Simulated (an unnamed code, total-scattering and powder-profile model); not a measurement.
## The PDF of ScSI

Space group P4/nmm (no. 129, origin choice 1), a = 4.8317 Å, c = 6.8325 Å.

| site | atom | x | y | z |
| --- | --- | --- | --- | --- |
| 2a | I | 1/2 | 1/2 | 0 |
| 2c | Sc | 1/2 | 0 | 0.3254 |
| 2b | S | 1/2 | 1/2 | 1/2 |

A made-up structure: cell and coordinates come from a PBE relaxation of a made-up starting structure.

Simulated PDF in the usual small-box form: Gaussian pair peaks weighted by bi bj/⟨b⟩² (atomic numbers for X-rays), the baseline −4πρ₀r, resolution damping and a Fourier cut at Qmax. Settings: neutron weights, Uiso I 0.0099, Sc 0.014, S 0.0142 Å², Qmax 30 Å⁻¹, Qdamp 0.01 Å⁻¹, Qbroad 0.017 Å⁻¹, δ₂ 0 Å², r up to 12.0 Å.

Q: Where are the maxima of G(r), and which pairs make the first ones?

| maximum (Å) | G (Å⁻²) | heaviest pairs near it |
| --- | --- | --- |
| 2.69 | 0.5 | Sc–S 2.694 Å, 4 per Sc on average |
| 3.31 | 2.2 | I–Sc 3.283 Å, 4 per I on average; I–I 3.417 Å, 4 per I on average |
| 4.16 | 0.5 | Sc–Sc 4.167 Å, 4 per Sc on average |

Weights bi bj/⟨b⟩² an atom pair: I–I 0.60, I–Sc 1.40, I–S 0.32, Sc–Sc 3.26, Sc–S 0.76, S–S 0.17.

Maxima of clear prominence from the shortest distance on, r in Å (G in Å⁻²): 2.69 (0.5), 3.31 (2.2), 4.16 (0.5), 4.84 (1.5), 5.77 (2.6), 6.97 (0.7), 7.67 (0.8), 8.38 (1.6), 8.87 (1.0), 9.73 (2.6), 10.26 (0.7), 10.80 (0.3), 11.85 (0.6).

```text
 0.90  -0.43   1.00  -0.47   1.10  -0.52   1.20  -0.57
 1.30  -0.61   1.40  -0.66   1.50  -0.71   1.60  -0.76
 1.70  -0.80   1.80  -0.85   1.90  -0.90   2.00  -0.94
 2.10  -0.99   2.20  -1.02   2.30  -0.97   2.40  -0.75
 2.50  -0.27   2.60   0.29   2.70   0.50   2.80   0.16
 2.90  -0.39   3.00  -0.50   3.10   0.21   3.20   1.44
 3.30   2.20   3.40   1.74   3.50   0.43   3.60  -0.80
 3.70  -1.43   3.80  -1.51   3.90  -1.14   4.00  -0.38
 4.10   0.35   4.20   0.45   4.30  -0.20   4.40  -1.02
 4.50  -1.33   4.60  -0.79   4.70   0.41   4.80   1.36
 4.90   1.28   5.00   0.53   5.10   0.06   5.20   0.01
 5.30   0.10   5.40   0.48   5.50   1.21   5.60   1.93
 5.70   2.42   5.80   2.54   5.90   1.87   6.00   0.49
 6.10  -0.89   6.20  -1.83   6.30  -2.40   6.40  -2.69
 6.50  -2.62   6.60  -2.04   6.70  -1.00   6.80   0.02
 6.90   0.57   7.00   0.66   7.10   0.34   7.20  -0.41
 7.30  -1.15   7.40  -1.16   7.50  -0.33   7.60   0.57
 7.70   0.76   7.80   0.41   7.90   0.13   8.00  -0.05
 8.10  -0.12   8.20   0.32   8.30   1.19   8.40   1.54
 8.50   0.97   8.60   0.32   8.70   0.35   8.80   0.83
 8.90   0.96   9.00   0.23   9.10  -1.03   9.20  -2.01
 9.30  -2.24   9.40  -1.66   9.50  -0.30   9.60   1.44
 9.70   2.54   9.80   2.28   9.90   1.10  10.00   0.12
10.10   0.09  10.20   0.57  10.30   0.61  10.40   0.20
10.50  -0.08  10.60  -0.07  10.70   0.16  10.80   0.34
10.90  -0.01  11.00  -0.94  11.10  -1.89  11.20  -2.39
11.30  -2.48  11.40  -2.42  11.50  -2.14  11.60  -1.39
11.70  -0.29  11.80   0.51
```
(pairs of r in Å and G in Å⁻²)

Run time: 6.5 s on 4 threads of AMD EPYC 9B45 (Zen 5), shared host (unnamed code, cell relaxation, PBE, ScSI, 6 atoms, k-mesh 5×5×4, cutoff 420 eV).

[Logs are printed without paths, hosts, clocks, repeated set-up lines and the standing remarks that a program may print on its own settings, such as how far it seeks lower states.]

[A formula made up here can match a known compound.]
